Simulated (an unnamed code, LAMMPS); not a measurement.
# Glassy 72SiO2-16K2O-12SrO (mol %) (92 atoms): cheaper and dearer calculations compared, part 3 of 4

Aim: see how far forces, energy, pressure and gap of glassy 72SiO2-16K2O-12SrO (mol %) (92 atoms) move when the settings change, and what each change costs. A setting counts as converged where the r.m.s. difference of forces stays under 1 % of the r.m.s. force.

unnamed code; Kohn-Sham DFT, PBE, PAW (set soft_2), plane waves.

The cell: 23 Si, 10 K, 4 Sr and 55 O. The quench rate of 50 K/ps is orders of magnitude faster than experiment. The network of bonds at the start is that of the classical potential that made the cell. Sampling is at Γ alone, for a cell whose shortest periodic width is 11 Å.

So far. Step 7 (Functional r2SCAN (500 eV)): Forces differ from the reference by 154 meV/Å r.m.s., 17 % of their size; the pressure by -3.7 GPa and the gap by +0.48 eV. Step 8 (Cutoff 500 eV): Forces differ from the reference by 0.41 meV/Å r.m.s., 0.045 % of their size, well within a tolerance of 1 %; the energy by -3.3 meV/atom.

### 9. Charge -1 (smearing 0.025 eV, spin polarised)

One electron is added with the atoms held, which probes the frontier levels; spin is allowed. Besides, the occupations change to fermi-dirac smearing of 0.025 eV.

input.yaml

```yaml
crystal:
  lattice:
    - [11.35349, 0.0, 0.0]
    - [0.0, 11.35349, 0.0]
    - [0.0, 0.0, 11.35349]
  atoms:
    [... the 92 atom lines of step 3 ...]
total_charge: -1
kpoints:
  mp_grid: { grid: [1, 1, 1] }
hamiltonian:
  xc: pbe
scf:
  occupations: { method: fermi_dirac, width: 0.025 }
output:
  forces: true
  stress: true
  populations: true
  dos:
    method: { smearing: { sigma: 0.08 } }
    de: 0.1
    projected: { site_lists: { K: [K], O: [O], Si: [Si], Sr: [Sr] } }
  eigenvalues: true
  write_density: true
  write_potential: true
  volumetric_format: npy
magnetization:
  spin_polarized: true
```

Launch:

```sh
$ dft run input.yaml --threads 4 --pin off --max-ram 8192MiB --backend cpu --events-out ev --progress --plain --runs-dir out
```

Numbers of over 12 decimals in the logs are rounded to 6 here.

Log:

```text
[...]
Crystal: 92 atoms, lattice volume = 1463.485 Å³
Basis set: ecut = 420 eV, 28425 PW (Γ), exchange–correlation on 160×160×160 points (8 copies of the dense FFT grid, shifted against one another)
Bands: 369, of which v1, the nominal top of the filled ones, is band 277 counted from 1 (276 counted from 0)
Symmetry: 1 space group operations
[...]
k-points: 1
[...]
SCF iter   1: F=—  HF=-75523.027691 eV  |F-HF|=—  |Δ(HF+E_count)|=         —  Δρ=4.03e-2 (↑4.03e-2 ↓4.03e-2)  dr2=1.27e2  dr2_m=0.00e0  M=0.000 μB ∫|m|=0.000 μB  β_m=0.30  ethr=3.10e-3  ⟨swp⟩=9.0  Hψ=2190  notcnv=0  defer=17
[...]
spin=Collinear: Resta preconditioning applied to the charge; magnetization (m = ρ↑ − ρ↓) channel mixes plain (no charge-response kernel on spin).
SCF iter   2: F=—  HF=-75496.128284 eV  |F-HF|=—  |Δ(HF+E_count)|=    2.69e1  Δρ=2.26e-2 (↑2.26e-2 ↓2.26e-2)  dr2=4.70e1  dr2_m=0.00e0  M=0.000 μB ∫|m|=0.000 μB  β_m=0.47  ethr=3.10e-3  ⟨swp⟩=3.0  Hψ=674  notcnv=0  defer=86
SCF iter   3: F=—  HF=-75482.161183 eV  |F-HF|=—  |Δ(HF+E_count)|=    1.40e1  Δρ=8.30e-3 (↑8.30e-3 ↓8.30e-3)  dr2=6.42e0  dr2_m=0.00e0  M=0.000 μB ∫|m|=0.000 μB  β_m=0.60  ethr=3.10e-3  ⟨swp⟩=4.0  Hψ=1002  notcnv=0  defer=86
[...]
SCF iter  14: F=—  HF=-75480.755254 eV  |F-HF|=—  |Δ(HF+E_count)|=   4.92e-7  Δρ=3.37e-6 (↑3.37e-6 ↓3.30e-6)  dr2=6.22e-7  dr2_m=5.83e-10  M=0.943 μB ∫|m|=0.962 μB  β_m=0.73  ethr=2.55e-10  ⟨swp⟩=2.5  Hψ=1016  notcnv=0  defer=175
SCF iter  15: F=-75480.755254 eV  HF=-75480.755254 eV  |F-HF|=4.47e-9  |Δ(HF+E_count)|=   1.56e-8  Δρ=8.72e-7 (↑8.72e-7 ↓8.21e-7)  dr2=6.72e-8  dr2_m=2.69e-10  M=0.943 μB ∫|m|=0.962 μB  ethr=1.81e-11  ⟨swp⟩=21.5  Hψ=7415  notcnv=0
SCF 1 converged in 15 iterations: F = -75480.755254 eV  dr2 = 6.72e-8
[...]
SCF converged after 15 iterations
Magnetization: 0.9432 μB (276.9716 up, 276.0284 down)
Absolute magnetization: 0.9626 μB (∫|ρ↑−ρ↓|, with the PAW one-centre terms)
[...]
Per-site moments (μB) at R_I (Å): [(0.000271022, 0.650195), (0.000684165, 0.656798), (0.000647325, 0.656753), (0.000372551, 0.641912), (0.000365528, 0.663514), [...]
Free energy (F): -75480.755254 eV
[...]
Internal energy: -75480.748798 eV  (E = F + TS)
E sigma→0 (E₀):  -75480.752026 eV
Entropy (-TS):   -0.006456 eV (-0.070 meV/atom)
Fermi energy:    6.905243 eV
[...]
Σ components = -75480.755254   (vs F -75480.755254, Δ=0.00e0)
--- Forces (eV/Å), atoms counted from 1 ---
  atom   1  Si    -0.19453916    -0.53837682     0.66612028
  atom   2  Si     0.26211857    -1.14774928    -1.70815069
  atom   3  Si    -0.07320077     0.04540244     0.41982089
  atom   4  Si     2.04621649     0.12341319     0.40941710
[...]
atom  92  O      0.35752900     0.61638806     1.36551199
  max |Σ_I F_I| component: 1.19e-4 eV/Å
--- Stress (GPa, compression-positive) ---
        4.598518      -0.113282      -0.348652
       -0.113280       4.309725      -0.307494
       -0.348652      -0.307496       5.128702
  P = ⅓ Tr σ = 4.6790 GPa (46.790 kbar)
--- Band table (eV) ---
[...]
--- Löwdin populations: 92 sites ---
  site symbol       q [e]    m [muB]
     0     Si      2.4435     0.0012
     1     Si      2.2300     0.0028
     2     Si      2.2448     0.0036
[...]
91      O      6.8192     0.0018
  spilling = 0.012321 (of n_electrons = 553.000000)
```

Wall time 65 s (4 threads of Arm Neoverse V1, shared host); peak memory 3 GiB; 4.1 min of CPU time.

The program notes that spin was on with no starting moments and the stability of the SCF solution was not settled.

Keys that differ from the reference: magnetization.spin_polarized = true, scf.occupations.method = "fermi_dirac", scf.occupations.width = 0.025 and total_charge = -1.

Forces differ from the reference by 115 meV/Å r.m.s., 13 % of their size. The charged cell sits on a uniform background, and 2 levels, counted over both spins, are partly filled, with a moment of 0.94 μB; smearing, self-interaction or a start without moments can each leave the charge so.

Numbers from this run:

* free energy: -75480.7553 eV
* free energy per atom: -820.4430 eV/atom
* SCF cycles: 15
* pressure: 4.679 GPa
* r.m.s. force component: 0.8894 eV/Å
* longest force: 2.966 eV/Å
* Fermi energy: 6.905 eV
* gap (highest filled to lowest empty level): 0.1766 eV
* levels partly filled by over 2 per cent: 2
* total moment: 0.9432 μB
* absolute moment: 0.9626 μB
* spilling of the projection: 0.01232

Length of the force by element and coordination:

| element | coordination | atoms | mean length of the force (eV/Å) | spread | least | most |
| --- | --- | --- | --- | --- | --- | --- |
| K | all | 10 | 0.445 | 0.235 | 0.0946 | 0.825 |
| K | 5 | 3 | 0.363 | 0.107 | 0.287 | 0.514 |
| K | 6 | 6 | 0.505 | 0.278 | 0.0946 | 0.825 |
| K | 7 | 1 | 0.327 | 0 | 0.327 | 0.327 |
| O | all | 55 | 1.63 | 0.672 | 0.518 | 2.97 |
| O | 2 | 15 | 1.29 | 0.580 | 0.518 | 2.74 |
| O | 3 | 23 | 1.50 | 0.612 | 0.712 | 2.97 |
| O | 4 | 14 | 2.06 | 0.568 | 1.03 | 2.76 |
| O | 5 | 3 | 2.42 | 0.171 | 2.30 | 2.66 |
| Si | all | 23 | 1.28 | 0.464 | 0.429 | 2.09 |
| Sr | all | 4 | 0.618 | 0.124 | 0.450 | 0.755 |
| Sr | 4 | 2 | 0.633 | 0.0852 | 0.548 | 0.718 |
| Sr | 5 | 1 | 0.755 | 0 | 0.755 | 0.755 |
| Sr | 7 | 1 | 0.450 | 0 | 0.450 | 0.450 |

Löwdin charges by element and coordination (they lack the spilled electrons, 0.074 e an atom on average):

| element | coordination | atoms | mean charge (e) | spread | least | most |
| --- | --- | --- | --- | --- | --- | --- |
| K | all | 10 | 0.814 | 0.0477 | 0.697 | 0.870 |
| K | 5 | 3 | 0.784 | 0.0619 | 0.697 | 0.836 |
| K | 6 | 6 | 0.830 | 0.0341 | 0.783 | 0.870 |
| K | 7 | 1 | 0.807 | 0 | 0.807 | 0.807 |
| O | all | 55 | -0.885 | 0.0954 | -1.06 | -0.791 |
| O | 2 | 15 | -0.835 | 0.062 | -1.00 | -0.791 |
| O | 3 | 23 | -0.855 | 0.0715 | -1.04 | -0.8 |
| O | 4 | 14 | -0.955 | 0.0958 | -1.06 | -0.813 |
| O | 5 | 3 | -1.04 | 0.0133 | -1.06 | -1.03 |
| Si | all | 23 | 1.71 | 0.058 | 1.56 | 1.79 |
| Sr | all | 4 | 1.74 | 0.0522 | 1.66 | 1.79 |
| Sr | 4 | 2 | 1.70 | 0.0448 | 1.66 | 1.75 |
| Sr | 5 | 1 | 1.78 | 0 | 1.78 | 1.78 |
| Sr | 7 | 1 | 1.79 | 0 | 1.79 | 1.79 |

States in the cell by windows of 1 eV, zero at the Fermi level; the larger projections on atomic orbitals stand beside the total:

| from (eV) | to (eV) | total up | total down | O p | Si p |
| --- | --- | --- | --- | --- | --- |
| -10 | -9 | 9.9 | 9.9 | 15.5 | 3.7 |
| -9 | -8 | 6.8 | 6.7 | 11.0 | 1.3 |
| -8 | -7 | 25.0 | 25.0 | 42.6 | 3.6 |
| -7 | -6 | 30.4 | 30.4 | 54.6 | 2.5 |
| -6 | -5 | 28.2 | 28.1 | 52.3 | 1.4 |
| -5 | -4 | 20.9 | 20.9 | 39.1 | 1.0 |
| -4 | -3 | 13.1 | 13.2 | 24.6 | 0.7 |
| -3 | -2 | 3.7 | 3.7 | 7.1 | 0.1 |
| -2 | -1 | 0.0 | 0.0 | 0.0 | 0.0 |
| -1 | 0 | 0.9 | 0.0 | 0.0 | 0.0 |
| 0 | 1 | 0.8 | 1.0 | 0.1 | 0.0 |
| 1 | 2 | 4.6 | 5.1 | 0.6 | 0.5 |
| 2 | 3 | 13.4 | 13.2 | 1.2 | 3.2 |
| 3 | 4 | 21.5 | 21.4 | 2.2 | 8.2 |
| 4 | 5 | 25.8 | 26.0 | 2.8 | 12.6 |

The curve was stored every 0.100 eV, coarse against its broadening of 0.08 eV, so these counts are rough.

Between -26 and -10 eV lie 248 more states.

The stored curve holds about 525 of the 553 electrons; the rest, give or take the few that broadening carries across the Fermi level, lie in deeper levels below its range.

The levels nearest the highest filled one (over half full), pooled over k-points and spins:

| level less the highest filled one (eV) | occupation |
| --- | --- |
| -2.54 | 1 |
| -2.48 | 1 |
| -2.47 | 1 |
| -2.18 | 1 |
| -2.18 | 1 |
| 0 | 0.972 |
| 0.177 | 0.028 |
| 1.06 | 0 |
| 1.16 | 0 |
| 1.32 | 0 |
| 1.33 | 0 |
| 1.55 | 0 |

Spin density in the ac plane at fractional y = 0.053, with atoms of Si and K and Sr and O within 0.2 Å of it.

Values in units of 1e-3 e/Å³, 13 rows by 16 columns, each cell a mean:
```
 0.2  0.1  0.1  0.0  0.3  0.2  0.2  0.2  0.1  0.1  0.1  0.2  0.3  0.3  0.3  0.3
 0.8  0.4  0.2  0.1  0.7  0.4  0.6  0.6  0.2  0.0  0.1  0.3  0.2  0.2  0.7  1.0
 1.5  0.9  0.5  0.3  0.4  0.9  1.3  1.2  0.3  0.1  0.4  0.5  0.1  1.3  0.9  1.9
 1.5  0.8 -0.7 -0.8  0.2  1.1  1.6  1.8  1.1  0.6  0.6  0.5  0.1  0.8  1.0  1.8
 1.4  0.7  0.1  3.3  0.0  0.7  1.2  1.4  1.0  0.5  0.1  0.1  0.3  0.6  1.1  1.5
 1.7  1.3  0.5  0.0  0.0  0.1  0.4  0.3  0.2  0.3  0.1  0.1  0.7  1.1  1.2  1.5
 2.3  2.1  1.1  0.3  0.1  0.0  0.1  0.2  0.8  1.2  0.7  0.3  0.6  1.1  1.4  1.8
 2.5  2.3  1.2  0.2  0.3  0.3  0.3  0.5  0.9  1.1  0.6  1.5  3.7  0.4  1.2  1.8
 1.6  1.7  1.3  0.8  0.5  0.2  0.2  0.2  0.3  0.4  0.4  0.2  0.8  0.3  0.9  1.3
 0.7  0.7  0.6  0.3  0.2  0.5  0.1  0.1  1.0  1.8  0.1  0.2  0.4  0.5  0.5  0.6
 0.1  0.2  0.2  0.1  0.1  0.1  0.1  0.2  0.2  0.1  0.3  0.1  0.1  0.1  0.1  0.4
 0.1  0.1  0.2  0.2  0.2  0.3  0.3  0.1  0.2  0.2  0.2  0.1  0.1  0.1  0.1  0.5
 0.1  0.2  0.2  0.2  0.2  0.2  0.1  0.0  0.1  0.1  0.2  0.2  0.2  0.3  0.3  0.2
```
Columns run along a (11.4 Å), rows up along c (11.4 Å). Atoms in or near the plane, at fractional coordinates: Si at (0.43, 0.18), K at (0.27, 0.91), Sr at (0.81, 0.77), O at (0.56, 0.26), O at (0.19, 0.69), O at (0.75, 0.39).

Valence density in the ac plane at fractional y = 0.053, with atoms of Si and K and Sr and O within 0.2 Å of it. It is the smooth field of the valence electrons, not physical close to the nuclei.

Values in e/Å³, 13 rows by 16 columns, each cell a mean:
```
0.0 0.0 0.1 1.0 2.8 1.1 0.1 0.0 0.0 0.0 0.1 0.0 0.0 0.0 0.1 0.0
0.0 0.0 0.1 1.0 2.8 1.2 0.1 0.0 0.1 0.1 0.2 0.1 0.3 0.4 0.1 0.0
0.0 0.0 0.1 0.2 0.2 0.1 0.0 0.1 0.3 0.1 0.1 0.4 2.0 2.1 0.5 0.0
0.0 0.1 1.7 2.9 0.4 0.0 0.0 0.0 0.1 0.0 0.0 0.3 1.5 1.7 0.3 0.0
0.0 0.1 1.6 2.8 0.5 0.1 0.0 0.0 0.0 0.1 0.2 0.3 0.2 0.1 0.0 0.0
0.0 0.0 0.1 0.2 0.2 0.2 0.1 0.2 0.4 0.1 0.3 0.4 0.1 0.0 0.0 0.0
0.0 0.0 0.0 0.1 0.2 0.2 0.1 0.2 0.4 0.1 0.1 0.2 0.2 0.1 0.0 0.0
0.0 0.0 0.1 0.4 0.2 0.1 0.0 0.0 0.1 0.0 0.2 2.4 3.4 0.3 0.0 0.0
0.0 0.0 0.1 0.2 0.2 0.1 0.1 0.1 0.6 0.7 0.3 1.8 2.2 0.2 0.0 0.0
0.0 0.0 0.0 0.1 0.6 1.4 0.5 0.5 3.8 4.0 0.6 0.3 0.4 0.1 0.0 0.0
0.4 0.0 0.0 0.0 0.4 0.9 0.4 0.3 0.9 0.7 0.3 0.8 1.2 0.3 0.4 1.1
0.9 0.1 0.0 0.0 0.0 0.1 0.3 0.4 0.2 0.0 0.0 0.3 0.6 0.3 0.9 3.0
0.1 0.0 0.0 0.1 0.1 0.1 0.1 0.3 0.1 0.0 0.0 0.0 0.0 0.1 0.2 0.3
```
Columns run along a (11.4 Å), rows up along c (11.4 Å). Atoms in or near the plane, at fractional coordinates: Si at (0.43, 0.18), K at (0.27, 0.91), Sr at (0.81, 0.77), O at (0.56, 0.26), O at (0.19, 0.69), O at (0.75, 0.39).

### 10. Other settings

This functional strengthens the gradient correction of exchange, which tends to weaken binding against PBE. Changed here: accuracy = "low", basis.precision = "f64", hamiltonian.xc = "revpbe" and scf.eigensolver.kind = "davidson".

This step: Kohn-Sham DFT, revPBE, PAW (set soft_2), plane waves (unnamed code).

input.yaml, the sections that differ from step 9:

```yaml
hamiltonian:
  xc: revpbe
scf:
  occupations: { method: fixed }
  eigensolver: { kind: davidson }
output:
  forces: true
  stress: true
  populations: true
  dos:
    method: { smearing: { sigma: 0.08 } }
    de: 0.1
    projected: { site_lists: { K: [K], O: [O], Si: [Si], Sr: [Sr] } }
  eigenvalues: true
accuracy: low
basis:
  precision: f64
# crystal, kpoints: as in step 9
# total_charge: removed
# magnetization: removed
```

Log:

```text
[...]
davidson cushion auto → on  (no smearing: the cushion is to keep the highest requested band from converging to the state above it; pin scf.eigensolver.cushion to override)
Crystal: 92 atoms, lattice volume = 1463.485 Å³
Basis set: ecut = 420 eV, 28425 PW (Γ), exchange–correlation on 160×160×160 points (8 copies of the dense FFT grid, shifted against one another)
Bands: 368, of which v1, the nominal top of the filled ones, is band 276 counted from 1 (275 counted from 0)
Symmetry: 1 space group operations
[...]
k-points: 1
[...]
SCF iter   1: F=—  HF=-75657.827524 eV  |F-HF|=—  |Δ(HF+E_count)|=         —  Δρ=3.63e-3  dr2=2.42e-1  ethr=1.77e-3  ⟨swp⟩=12.0  Hψ=2275  notcnv=0
[...]
SCF iter  10: F=-75657.839020 eV  HF=-75657.839020 eV  |F-HF|=3.65e-8  |Δ(HF+E_count)|=   4.08e-8  Δρ=1.69e-6  dr2=4.54e-8  ethr=5.78e-11  ⟨swp⟩=5.0  Hψ=1116  notcnv=0
SCF 1 converged in 10 iterations: F = -75657.839020 eV  dr2 = 4.54e-8
  Residual-converged pass: ⟨swp⟩=3.0  Hψ=721  notcnv=0  max |occ|·‖R‖ = 6.3e-6 eV (tolerance 6.7e-6 eV)  dr2=4.67e-8  dr2_onsite=1.98e-9  max |Δocc| = 0.0e0
[...]
SCF converged after 10 iterations
Free energy (F): -75657.839020 eV
[...]
Internal energy: -75657.839020 eV  (E = F + TS)
E sigma→0 (E₀):  -75657.839020 eV
Fermi energy:    4.893661 eV
[...]
--- Forces (eV/Å), atoms counted from 1 ---
  atom   1  Si    -0.10372659    -0.14031900     0.65149178
  atom   2  Si     0.07316875    -1.37554237    -1.67977266
  atom   3  Si    -0.16580142     0.15000850     0.53307409
  atom   4  Si     2.09518515     0.09985027     0.27001323
  atom   5  Si    -0.09170196    -0.53577334    -0.83114238
  atom   6  Si    -0.77922093     0.75322137    -0.17395310
  atom   7  Si     0.90370498    -1.14298029     0.64397072
  atom   8  Si    -1.79878184     0.59944096     0.55693515
  atom   9  Si     1.05128328    -0.31094711     1.21591803
  atom  10  Si    -0.34166463    -0.44377698    -1.12231742
  atom  11  Si     0.47247073    -0.18916439     0.25977198
  atom  12  Si     0.26054991     1.22210116     0.05457843
  atom  13  Si     0.16939555     1.44989962     0.10343051
  atom  14  Si     0.72953245     1.45433189     1.32691486
[...]
atom  91  O      0.98009769    -0.35392426     0.86023302
  atom  92  O      0.48130661     0.53705160     1.50607728
  max |Σ_I F_I| component: 5.38e-5 eV/Å
--- Stress (GPa, compression-positive) ---
        6.936793      -0.109889      -0.377590
       -0.109887       6.516384      -0.327409
       -0.377591      -0.327412       7.249519
  P = ⅓ Tr σ = 6.9009 GPa (69.009 kbar)
--- Band table (eV) ---
[...]
--- Löwdin populations: 92 sites ---
  site symbol       q [e]
     0     Si      2.4291
     1     Si      2.2106
     2     Si      2.2252
[...]
91      O      6.8262
  spilling = 0.012083 (of n_electrons = 552.000000)
```

Wall time 68 s (4 threads); peak memory 1.9 GiB; 4.1 min of CPU time.

Forces differ from the reference by 51 meV/Å r.m.s., 5.5 % of their size; the pressure by +2.1 GPa and the gap by +0.17 eV. The model changes along with numerical settings, so these numbers mix the two.

### 11. What each setting buys

Each row is set against the plane-wave reference (Kohn-Sham DFT, PBE, PAW (set soft_2), plane waves; r.m.s. force component 0.916 eV/Å). Energies are set beside the reference only for runs with its functional, potentials and electron count. The program adds a Pulay correction for the finite basis to its stress, so pressure follows the cutoff otherwise than in a code without one. Times are for 4 threads of Arm Neoverse V1, shared host. The reference's time includes Bader charges and grids, which some other runs skip.

| run | Δ force, r.m.s. (meV/Å) | share of r.m.s. force (%) | Δ energy (meV/atom) | Δ pressure (GPa) | Δ gap (eV) | cycles | time | host memory (GiB) |
| --- | --- | --- | --- | --- | --- | --- | --- | --- |
| reference | - | - | - | - | - | 9 | 3.9 min | 1.8 |
| functional PBEsol | 59.5 | 6.50 | - | -2.39 | 0.0494 | 10 | 26 s | 1.8 |
| accuracy low | 0 | 0 | 0 | 0 | 0 | 9 | 26 s | 1.8 |
| functional revPBE | 50.5 | 5.52 | - | 2.14 | 0.173 | 10 | 28 s | 1.8 |
| functional r2SCAN (500 eV) | 154 | 16.8 | - | -3.67 | 0.479 | 10 | 72 s | 4.2 |
| cutoff 500 eV | 0.41 | 0.0448 | -3.26 | 0.0123 | 8.0e-4 | 9 | 34 s | 2.3 |
| charge -1 (smearing 0.025 eV, spin polarised) | 115 | 12.6 | - | - | - | 15 | 65 s | 3.0 |
| accuracy = "low", basis.precision = "f64", hamiltonian.xc = "revpbe" and scf.eigensolver.kind = "davidson" | 50.5 | 5.52 | - | 2.14 | 0.173 | 10 | 68 s | 1.9 |

(Part 3 of 4 ends here.)

[Logs are printed without paths, hosts, clocks, repeated set-up lines and the standing remarks that a program may print on its own settings, such as how far it seeks lower states.]

[Hosts, paths, dates, database ids (printed as entryN), source tags and the programs' standing remarks are cut or masked in the printed files.]
